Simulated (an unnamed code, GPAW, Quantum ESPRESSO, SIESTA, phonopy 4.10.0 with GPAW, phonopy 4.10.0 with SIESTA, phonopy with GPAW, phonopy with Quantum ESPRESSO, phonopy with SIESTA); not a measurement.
# NaSrI3 (Pm-3m): zone-centre modes from displaced atoms, part 2 of 3

Wanted: relaxed cell and Γ modes of NaSrI3 (Pm-3m), from more than one program.

Quantum ESPRESSO 7.5; DFT LDA, plane waves, GBRV ultrasoft pseudopotentials (first level; the others are named where they enter).

So far, highest optical zone-centre mode (no LO-TO term) (cm⁻¹): step 5 (force constants by phonopy, Quantum ESPRESSO LDA (own cell)) 165.

The structure was built from a prototype and need not be the compound's stable phase.

## (7) From forces to phonons, GPAW LDA dzp

Level of this step: DFT LDA, scalar-relativistic, numerical atomic orbitals (dzp), GPAW PAW setups (phonopy 4.10.0 with GPAW).

The input, phonons.py:

```python
import numpy as np
import phonopy

ph = phonopy.load('phonopy_disp.yaml', produce_fc=False, is_nac=False)
f = np.load('forces.npy')
ph.forces = f - f.mean(axis=1, keepdims=True)
ph.produce_force_constants()
ph.symmetrize_force_constants()
ph.run_qpoints([[0, 0, 0]])
print('THz', np.round(ph.qpoints.frequencies[0], 3))
ph.set_irreps([0, 0, 0], degeneracy_tolerance=0.05)
ph.show_irreps()
```

Command:

```bash
$ python phonons.py
```

The program printed:

```text
THz [-2.66  -2.66  -2.66  -1.1   -1.1   -1.1   -0.    -0.    -0.     0.569
  0.569  0.569  5.082  5.082  5.082]

-------------------------------
  Irreducible representations
-------------------------------
q-point: [0. 0. 0.]
Point group: m-3m
Point group at q-point: m-3m

Original rotation matrices:

     1         2         3         4         5         6
 --------  --------  --------  --------  --------  --------
  1  0  0  -1  0  0   0 -1  0   0  1  0  -1  0  0   1  0  0
  0  1  0   0 -1  0   1  0  0  -1  0  0   0 -1  0   0  1  0
  0  0  1   0  0 -1   0  0  1   0  0 -1   0  0  1   0  0 -1

     7         8         9        10        11        12
 --------  --------  --------  --------  --------  --------
  0  1  0   0 -1  0   1  0  0  -1  0  0   0 -1  0   0  1  0
 -1  0  0   1  0  0   0 -1  0   0  1  0  -1  0  0   1  0  0
  0  0  1   0  0 -1   0  0 -1   0  0  1   0  0 -1   0  0  1

    13        14        15        16        17        18
 --------  --------  --------  --------  --------  --------
 -1  0  0   1  0  0   0  1  0   0 -1  0   0  0  1   0  0 -1
  0  1  0   0 -1  0   1  0  0  -1  0  0   1  0  0  -1  0  0
  0  0 -1   0  0  1   0  0 -1   0  0  1   0  1  0   0 -1  0

    19        20        21        22        23        24
 --------  --------  --------  --------  --------  --------
  0  0  1   0  0 -1   0  0  1   0  0 -1   0  0  1   0  0 -1
  0 -1  0   0  1  0  -1  0  0   1  0  0   0  1  0   0 -1  0
  1  0  0  -1  0  0   0 -1  0   0  1  0  -1  0  0   1  0  0

    25        26        27        28        29        30
 --------  --------  --------  --------  --------  --------
  0  0 -1   0  0  1   0  0 -1   0  0  1   0  0 -1   0  0  1
  1  0  0  -1  0  0   0 -1  0   0  1  0  -1  0  0   1  0  0
  0 -1  0   0  1  0  -1  0  0   1  0  0   0  1  0   0 -1  0

    31        32        33        34        35        36
 --------  --------  --------  --------  --------  --------
  0  0 -1   0  0  1   0  1  0   0 -1  0   1  0  0  -1  0  0
[...]
37        38        39        40        41        42
 --------  --------  --------  --------  --------  --------
[...]
43        44        45        46        47        48
 --------  --------  --------  --------  --------  --------
[...]
Transformation matrix:

 1.000  0.000  0.000
 0.000  1.000  0.000
 0.000  0.000  1.000

Rotation matrices after transformation matrix:

     E         i        C4        S4       C4^2       sgh
 --------  --------  --------  --------  --------  --------
[...]
C4        S4       C4^2       sgh       C2        sgd
 --------  --------  --------  --------  --------  --------
[...]
C4^2       sgh       C2        sgd       C3        S6
 --------  --------  --------  --------  --------  --------
[...]
C2        sgd       C3        S6        C4        S4
 --------  --------  --------  --------  --------  --------
[...]
C3        S6        C2        sgd       C3        S6
 --------  --------  --------  --------  --------  --------
[...]
C4        S4        C3        S6        C4        S4
 --------  --------  --------  --------  --------  --------
[...]
0  1  0   0 -1  0   0  0  1   0  0 -1   0  0  1   0  0 -1
  1  0  0  -1  0  0   1  0  0  -1  0  0   0 -1  0   0  1  0

    C3        S6        C2        sgd       C3        S6
 --------  --------  --------  --------  --------  --------
  0 -1  0   0  1  0  -1  0  0   1  0  0   0 -1  0   0  1  0
  0  0  1   0  0 -1   0  0  1   0  0 -1   0  0 -1   0  0  1
 -1  0  0   1  0  0   0  1  0   0 -1  0   1  0  0  -1  0  0

    C2        sgd       C3        S6        C4        S4
 --------  --------  --------  --------  --------  --------
 -1  0  0   1  0  0   0  1  0   0 -1  0   1  0  0  -1  0  0
  0  0 -1   0  0  1   0  0 -1   0  0  1   0  0 -1   0  0  1
  0 -1  0   0  1  0  -1  0  0   1  0  0   0  1  0   0 -1  0

Character table:

  1 (  -2.660): T1u
    ( 3,   0.0) ( 3, 180.0) ( 1,   0.0) ( 1, 180.0) ( 1, 180.0) ( 1,   0.0)
    ( 1,   0.0) ( 1, 180.0) ( 1, 180.0) ( 1,   0.0) ( 1, 180.0) ( 1,   0.0)
    ( 1, 180.0) ( 1,   0.0) ( 1, 180.0) ( 1,   0.0) ( 0,   0.0) ( 0,   0.0)
    ( 1, 180.0) ( 1,   0.0) ( 0,   0.0) ( 0,   0.0) ( 1,   0.0) ( 1, 180.0)
    ( 0,   0.0) ( 0,   0.0) ( 1, 180.0) ( 1,   0.0) ( 0,   0.0) ( 0,   0.0)
    ( 1,   0.0) ( 1, 180.0) ( 0,   0.0) ( 0,   0.0) ( 1,   0.0) ( 1, 180.0)
    ( 0,   0.0) ( 0,   0.0) ( 1, 180.0) ( 1,   0.0) ( 0,   0.0) ( 0,   0.0)
    ( 1, 180.0) ( 1,   0.0) ( 0,   0.0) ( 0,   0.0) ( 1,   0.0) ( 1, 180.0)

  4 (  -1.100): T2u
    ( 3,   0.0) ( 3, 180.0) ( 1, 180.0) ( 1,   0.0) ( 1, 180.0) ( 1,   0.0)
    ( 1, 180.0) ( 1,   0.0) ( 1, 180.0) ( 1,   0.0) ( 1,   0.0) ( 1, 180.0)
    ( 1, 180.0) ( 1,   0.0) ( 1,   0.0) ( 1, 180.0) ( 0,   0.0) ( 0,   0.0)
    ( 1,   0.0) ( 1, 180.0) ( 0,   0.0) ( 0,   0.0) ( 1, 180.0) ( 1,   0.0)
    ( 0,   0.0) ( 0,   0.0) ( 1,   0.0) ( 1, 180.0) ( 0,   0.0) ( 0,   0.0)
    ( 1, 180.0) ( 1,   0.0) ( 0,   0.0) ( 0,   0.0) ( 1, 180.0) ( 1,   0.0)
    ( 0,   0.0) ( 0,   0.0) ( 1,   0.0) ( 1, 180.0) ( 0,   0.0) ( 0,   0.0)
    ( 1,   0.0) ( 1, 180.0) ( 0,   0.0) ( 0,   0.0) ( 1, 180.0) ( 1,   0.0)

  7 (  -0.000): T1u
[...]
10 (   0.569): T1u
[...]
13 (   5.082): T1u
    ( 3,   0.0) ( 3, 180.0) ( 1,   0.0) ( 1, 180.0) ( 1, 180.0) ( 1,   0.0)
    ( 1,   0.0) ( 1, 180.0) ( 1, 180.0) ( 1,   0.0) ( 1, 180.0) ( 1,   0.0)
    ( 1, 180.0) ( 1,   0.0) ( 1, 180.0) ( 1,   0.0) ( 0,   0.0) ( 0,   0.0)
    ( 1, 180.0) ( 1,   0.0) ( 0,   0.0) ( 0,   0.0) ( 1,   0.0) ( 1, 180.0)
    ( 0,   0.0) ( 0,   0.0) ( 1, 180.0) ( 1,   0.0) ( 0,   0.0) ( 0,   0.0)
    ( 1,   0.0) ( 1, 180.0) ( 0,   0.0) ( 0,   0.0) ( 1,   0.0) ( 1, 180.0)
    ( 0,   0.0) ( 0,   0.0) ( 1, 180.0) ( 1,   0.0) ( 0,   0.0) ( 0,   0.0)
    ( 1, 180.0) ( 1,   0.0) ( 0,   0.0) ( 0,   0.0) ( 1,   0.0) ( 1, 180.0)
```

Worked out from the results:

* highest optical zone-centre mode (no LO-TO term): 169.5 cm⁻¹
* lowest optical zone-centre mode: -88.73 cm⁻¹

No LO-TO term; unit eigenvectors of the mass-weighted matrix. Modes at Γ, with each element's share of the kinetic energy (negative means imaginary):

```
mode  frequency (cm⁻¹)  symmetry  Na %  Sr %  I %
   1             -88.7       T1u    91     0    9
   2             -88.7       T1u    91     0    9
   3             -88.7       T1u    91     0    9
   4             -36.7       T2u     0     0  100
   5             -36.7       T2u     0     0  100
   6             -36.7       T2u     0     0  100
   7               0.0       T1u     5    18   77
   8               0.0       T1u     5    18   77
   9               0.0       T1u     5    18   77
  10              19.0       T1u     4    30   66
  11              19.0       T1u     4    30   66
  12              19.0       T1u     4    30   66
  13             169.5       T1u     0    53   47
  14             169.5       T1u     0    53   47
  15             169.5       T1u     0    53   47
```

The highest optical mode goes from 165 cm⁻¹ in the first level to 170 cm⁻¹ in the same cell.

## (8) The two compared: Quantum ESPRESSO LDA GBRV ultrasoft 45 (own cell) and GPAW LDA dzp

Both runs label their modes, so like is set beside like.

Worked out from the results:

```
root-mean-square difference : 10.41 cm⁻¹
largest difference          : 14.53 cm⁻¹
```

Optical modes, paired by symmetry label. Frequencies side by side, by row:

| q (reciprocal lattice) | mode | Quantum ESPRESSO LDA GBRV ultrasoft 45 (own cell) (cm⁻¹) | GPAW LDA dzp (cm⁻¹) |
| --- | --- | --- | --- |
| 0 0 0 | 1 | -81.34 | -88.73 |
| 0 0 0 | 2 | -81.34 | -88.73 |
| 0 0 0 | 3 | -81.34 | -88.73 |
| 0 0 0 | 4 | -24.59 | -36.69 |
| 0 0 0 | 5 | -24.59 | -36.69 |
| 0 0 0 | 6 | -24.59 | -36.69 |
| 0 0 0 | 10 | 33.52 | 18.99 |
| 0 0 0 | 11 | 33.52 | 18.99 |
| 0 0 0 | 12 | 33.52 | 18.99 |
| 0 0 0 | 13 | 164.9 | 169.5 |
| 0 0 0 | 14 | 164.9 | 169.5 |
| 0 0 0 | 15 | 164.9 | 169.5 |

The largest difference on the solved modes is 14.5 cm⁻¹, 8.8 % of the first level's highest frequency, on a mode that goes from 34 to 19 cm⁻¹.

## (9) Forces on displaced atoms, SIESTA LDA SZP

Strictly confined atomic orbitals (SZP) keep the basis small; forces then carry an error of the basis and a ripple from the real-space grid.

This step: DFT LDA, numerical atomic orbitals (SZP), PseudoDojo norm-conserving pseudopotentials converted to PSML (SIESTA 5.4.2).

The input, forces.py:

```python
import os
import numpy as np
from ase.io import read, write
from ase.units import Rydberg
from ase.calculators.siesta import Siesta
from ase.calculators.siesta.parameters import Species
from glob import glob

def calculator(label):
    return Siesta(label='siesta', directory=label, command='mpirun -n 4 siesta < PREFIX.fdf > PREFIX.out', xc='PW92', basis_set='SZP',
                  energy_shift=0.01 * Rydberg, mesh_cutoff=800 * Rydberg, spin='non-polarized', pseudo_path=os.path.abspath('pseudo'), symlink_pseudos=True,
                  species=[Species(symbol=e, basis_set='SZP', pseudopotential=e + '.psml') for e in ['Na', 'Sr', 'I']],
                  fdf_arguments={'kgrid.MonkhorstPack': ['4 0 0 0.0', '0 4 0 0.0', '0 0 4 0.0'], 'SCF.DM.Tolerance': 1e-6, 'MaxSCFIterations': 200, 'SCF.MustConverge': True,
                                 'ElectronicTemperature': '0.01 eV', 'SCF.Mixer.Weight': 0.2, 'SCF.Mixer.History': 8, 'Diag.ParallelOverK': True,
                                 'Grid.CellSampling': ['0.5 0.5 0.0', '0.5 0.0 0.5', '0.0 0.5 0.5']})

forces = []
for name in sorted(glob('POSCAR-*')):
    atoms = read(name, format='vasp')
    atoms.calc = calculator(name.replace('POSCAR', 'disp'))
    forces.append(atoms.get_forces())
    print(name, 'energy', round(atoms.get_potential_energy(), 6), 'eV  largest force', round(float(abs(forces[-1]).max()), 5), 'eV/A', flush=True)
np.save('forces.npy', np.array(forces))
```

The input, POSCAR:

```
Na Sr I 
 1.0000000000000000
     6.1993625999999997    0.0000000000000000    0.0000000000000000
     0.0000000000000000    6.1993625999999997    0.0000000000000000
     0.0000000000000000    0.0000000000000000    6.1993625999999997
 Na  Sr  I  
   1   1   3
Direct
  0.0000000000000000  0.0000000000000000  0.0000000000000000
  0.5000000000000000  0.5000000000000000  0.5000000000000000
  0.5000000000000000  0.5000000000000000  0.0000000000000000
  0.5000000000000000  0.0000000000000000  0.5000000000000000
  0.0000000000000000  0.5000000000000000  0.5000000000000000
```

The input, displace.py:

```python
import phonopy
from phonopy.interface.calculator import read_crystal_structure, write_supercells_with_displacements

cell, info = read_crystal_structure('POSCAR', interface_mode='vasp')
ph = phonopy.Phonopy(cell, supercell_matrix=[1, 1, 1], primitive_matrix='P')
ph.generate_displacements(distance=0.03)
write_supercells_with_displacements('vasp', ph.supercell, ph.supercells_with_displacements)
ph.save('phonopy_disp.yaml')
print(len(ph.supercells_with_displacements), 'displaced supercells of', len(ph.supercell), 'atoms')
```

Command:

```bash
$ python displace.py
$ python forces.py
```

The program printed:

```text
POSCAR-001 energy -3236.873955 eV  largest force 0.0186 eV/A
POSCAR-002 energy -3236.870315 eV  largest force 0.25027 eV/A
POSCAR-003 energy -3236.871754 eV  largest force 0.1948 eV/A
```

Numbers from this step:

| Item | Value |
| --- | --- |
| net force left over, by displaced cell | 3.00e-5, 4.00e-5, 1.60e-4 eV/Å |

The largest force components lie between 0.019 and 0.25 eV/Å.

## (10) From forces to phonons, SIESTA LDA SZP

phonons.py is that of step 7.

Command:

```bash
$ python phonons.py
```

The program printed:

```text
THz [-2.784 -2.784 -2.784 -1.222 -1.222 -1.222 -0.209 -0.209 -0.209 -0.
 -0.    -0.     6.224  6.224  6.224]

-------------------------------
  Irreducible representations
-------------------------------
q-point: [0. 0. 0.]
Point group: m-3m
Point group at q-point: m-3m

Original rotation matrices:

     1         2         3         4         5         6
 --------  --------  --------  --------  --------  --------
  1  0  0  -1  0  0   0 -1  0   0  1  0  -1  0  0   1  0  0
  0  1  0   0 -1  0   1  0  0  -1  0  0   0 -1  0   0  1  0
  0  0  1   0  0 -1   0  0  1   0  0 -1   0  0  1   0  0 -1

     7         8         9        10        11        12
 --------  --------  --------  --------  --------  --------
[...]
13        14        15        16        17        18
 --------  --------  --------  --------  --------  --------
[...]
37        38        39        40        41        42
[...]
43        44        45        46        47        48
[...]
Transformation matrix:

 1.000  0.000  0.000
 0.000  1.000  0.000
[...]
C2        sgd       C3        S6        C4        S4
[...]
C3        S6        C2        sgd       C3        S6
[...]
C4        S4        C3        S6        C4        S4
[...]
C3        S6        C2        sgd       C3        S6
 --------  --------  --------  --------  --------  --------
[...]
C2        sgd       C3        S6        C4        S4
 --------  --------  --------  --------  --------  --------
[...]
0  0 -1   0  0  1   0  0 -1   0  0  1   0  0 -1   0  0  1
  0 -1  0   0  1  0  -1  0  0   1  0  0   0  1  0   0 -1  0

Character table:

  1 (  -2.784): T1u
    ( 3,   0.0) ( 3, 180.0) ( 1,   0.0) ( 1, 180.0) ( 1, 180.0) ( 1,   0.0)
    ( 1,   0.0) ( 1, 180.0) ( 1, 180.0) ( 1,   0.0) ( 1, 180.0) ( 1,   0.0)
    ( 1, 180.0) ( 1,   0.0) ( 1, 180.0) ( 1,   0.0) ( 0,   0.0) ( 0,   0.0)
[...]
4 (  -1.222): T2u
[...]
7 (  -0.209): T1u
[...]
10 (  -0.000): T1u
[...]
13 (   6.224): T1u
[...]
( 0,   0.0) ( 0,   0.0) ( 1, 180.0) ( 1,   0.0) ( 0,   0.0) ( 0,   0.0)
    ( 1, 180.0) ( 1,   0.0) ( 0,   0.0) ( 0,   0.0) ( 1,   0.0) ( 1, 180.0)
```

Worked out from the results:

| Property | Result |
| --- | --- |
| highest optical zone-centre mode (no LO-TO term) | 207.6 cm⁻¹ |
| lowest optical zone-centre mode | -92.86 cm⁻¹ |

No LO-TO term; unit eigenvectors of the mass-weighted matrix. Modes at Γ, with each element's share of the kinetic energy (negative means imaginary):

```
mode  frequency (cm⁻¹)  symmetry  Na %  Sr %  I %
   1             -92.9       T1u    85     1   14
   2             -92.9       T1u    85     1   14
   3             -92.9       T1u    85     1   14
   4             -40.8       T2u     0     0  100
   5             -40.8       T2u     0     0  100
   6             -40.8       T2u     0     0  100
   7              -7.0       T1u    10    27   62
   8              -7.0       T1u    10    27   62
   9              -7.0       T1u    10    27   62
  10               0.0       T1u     5    18   77
  11               0.0       T1u     5    18   77
  12               0.0       T1u     5    18   77
  13             207.6       T1u     0    54   46
  14             207.6       T1u     0    54   46
  15             207.6       T1u     0    54   46
```

Displacements in mode 1 (-92.9 cm⁻¹), the largest set to 1:
```
Na1  0.00  0.02  1.00
Sr2  0.00  0.00  0.05
I3   0.00  0.00  0.03
I4   0.00  0.00 -0.12
I5   0.00  0.00 -0.12
```

Displacements in mode 15 (207.6 cm⁻¹), the largest set to 1:
```
Na1  0.00  0.00  0.00
Sr2  1.00  0.00  0.00
I3   0.04  0.00  0.00
I4   0.04  0.00  0.00
I5  -0.77  0.00  0.00
```

The highest optical mode goes from 165 cm⁻¹ in the first level to 208 cm⁻¹ in the same cell.

## (11) Side by side: Quantum ESPRESSO LDA GBRV ultrasoft 45 (own cell) and SIESTA LDA SZP

Numbers from this step:

- root-mean-square difference: 31.07 cm⁻¹
- largest difference: 42.74 cm⁻¹

Optical modes, paired by symmetry label. Frequencies side by side, by row:

| q (reciprocal lattice) | mode | Quantum ESPRESSO LDA GBRV ultrasoft 45 (own cell) (cm⁻¹) | SIESTA LDA SZP (cm⁻¹) |
| --- | --- | --- | --- |
| 0 0 0 | 1 | -81.34 | -92.86 |
| 0 0 0 | 2 | -81.34 | -92.86 |
| 0 0 0 | 3 | -81.34 | -92.86 |
| 0 0 0 | 4 | -24.59 | -40.78 |
| 0 0 0 | 5 | -24.59 | -40.78 |
| 0 0 0 | 6 | -24.59 | -40.78 |
| 0 0 0 | 10 | 33.52 | -6.96 |
| 0 0 0 | 11 | 33.52 | -6.96 |
| 0 0 0 | 12 | 33.52 | -6.96 |
| 0 0 0 | 13 | 164.9 | 207.6 |
| 0 0 0 | 14 | 164.9 | 207.6 |
| 0 0 0 | 15 | 164.9 | 207.6 |

The largest difference on the solved modes is 42.7 cm⁻¹, 26 % of the first level's highest frequency, on a mode that goes from 165 to 208 cm⁻¹.

## (12) Forces on displaced atoms, SIESTA LDA TZP

Strictly confined atomic orbitals (TZP) keep the basis small; forces then carry an error of the basis and a ripple from the real-space grid.

This step: DFT LDA, numerical atomic orbitals (TZP), PseudoDojo norm-conserving pseudopotentials converted to PSML (SIESTA 5.4.2).

forces.py, as its differences from that of step 9:

```diff
@@ -9,5 +9,5 @@
 def calculator(label):
-    return Siesta(label='siesta', directory=label, command='mpirun -n 4 siesta < PREFIX.fdf > PREFIX.out', xc='PW92', basis_set='SZP',
+    return Siesta(label='siesta', directory=label, command='mpirun -n 4 siesta < PREFIX.fdf > PREFIX.out', xc='PW92', basis_set='TZP',
                   energy_shift=0.01 * Rydberg, mesh_cutoff=800 * Rydberg, spin='non-polarized', pseudo_path=os.path.abspath('pseudo'), symlink_pseudos=True,
-                  species=[Species(symbol=e, basis_set='SZP', pseudopotential=e + '.psml') for e in ['Na', 'Sr', 'I']],
+                  species=[Species(symbol=e, basis_set='TZP', pseudopotential=e + '.psml') for e in ['Na', 'Sr', 'I']],
                   fdf_arguments={'kgrid.MonkhorstPack': ['4 0 0 0.0', '0 4 0 0.0', '0 0 4 0.0'], 'SCF.DM.Tolerance': 1e-6, 'MaxSCFIterations': 200, 'SCF.MustConverge': True,
```

POSCAR is that of step 9.

displace.py is that of step 9.

Command:

```bash
$ python displace.py
$ python forces.py
```

The program printed:

```text
POSCAR-001 energy -3237.810704 eV  largest force 0.01493 eV/A
POSCAR-002 energy -3237.807098 eV  largest force 0.24839 eV/A
POSCAR-003 energy -3237.808539 eV  largest force 0.19258 eV/A
```

Hardware: 4 MPI ranks.

Numbers from this step:

| Item | Value |
| --- | --- |
| net force left over, by displaced cell | 3.00e-5, 3.00e-5, 5.00e-5 eV/Å |

The largest force components lie between 0.015 and 0.25 eV/Å.

(Continued in part 3 of 3.)

[Host names and launcher messages were left out of these logs when they were recorded.]

[Logs are printed without paths, hosts, clocks, repeated set-up lines and the standing remarks that a program may print on its own settings, such as how far it seeks lower states.]

[Hosts, paths, dates, database ids (printed as entryN), source tags and the programs' standing remarks are cut or masked in the printed files.]
